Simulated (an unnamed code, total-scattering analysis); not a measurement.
## Al2O3: Al around Al to 4.1 Å against density

Simulated by ab initio molecular dynamics with the unnamed code (PBE, plane waves, PAW set soft_1, Langevin thermostat, no spin, fixed volume); about 70 atoms, sampled at 2500 K, each a liquid, averaged over 1.1 ps or more. The potential energy falls by 39 meV an atom from the first to the last third of the average, so the sample is relaxing or ordering and this is no equilibrium average. Members at 2.622 (density (g/cm^3)) were run and are left out, since they froze, drifted, missed their temperature, failed SCF, were too short or used other data files.

| density (g/cm^3) | Al around Al to 4.1 Å |
| --- | --- |
| 2.736 | 8.85 |
| 2.85 | ? |
| 2.993 | 9.65 |
| 3.135 | 10.43 |

**Task.** Fit a straight line to the known rows, say what its slope means, and predict the withheld row.

The means are x̄ = 2.9547 and ȳ = 9.643. Σ(x − x̄)(y − ȳ) = 0.31559 and Σ(x − x̄)² = 0.081805, so the slope is 3.858 and the intercept -1.755. The residuals are +0.05, -0.14, +0.09.

The fitted line rises by 1.54 over the range; the table's ends differ by 1.58.

At 2.85 g/cm^3 the line gives 9.24; the run gave 9.49, a miss of -0.25, 16 % of the range covered. With all rows in view, the slope between neighbours runs 5.61, 1.12, 5.49: no steady trend, so single short runs can't tell curvature from noise.

Wall times in the study that this comes from, which may hold more runs than are used here (unnamed code, PBE, Al2O3, 70 atoms, k-mesh 1×1×1), on shared hosts:

| run | cutoff | hardware | wall time |
| --- | --- | --- | --- |
| dynamics of 303 steps | 320 eV | 4 threads of Intel Xeon Platinum 8259CL at 2.50GHz (Skylake/Cascade Lake) | 16 min |
| dynamics stopped short of 1108 steps | 420 eV | 4 threads of Intel Xeon Platinum 8259CL at 2.50GHz (Skylake/Cascade Lake) | 68 min |
| dynamics stopped short of 341 steps | 320 eV | 4 threads of Arm Neoverse V2 | 16 min |
| dynamics of 954 steps | 420 eV | 4 threads of Arm Neoverse V2 | 58 min |
| dynamics stopped short of 410 steps | 320 eV | 4 threads of Arm Neoverse V2 | 16 min |
| dynamics stopped short of 1177 steps | 420 eV | 4 threads of Arm Neoverse V2 | 68 min |
| dynamics stopped short of 475 steps | 320 eV | 4 threads of Intel Xeon Platinum 8488C (Sapphire Rapids) | 16 min |
| dynamics of 1534 steps | 420 eV | 4 threads of Intel Xeon Platinum 8488C (Sapphire Rapids) | 60 min |
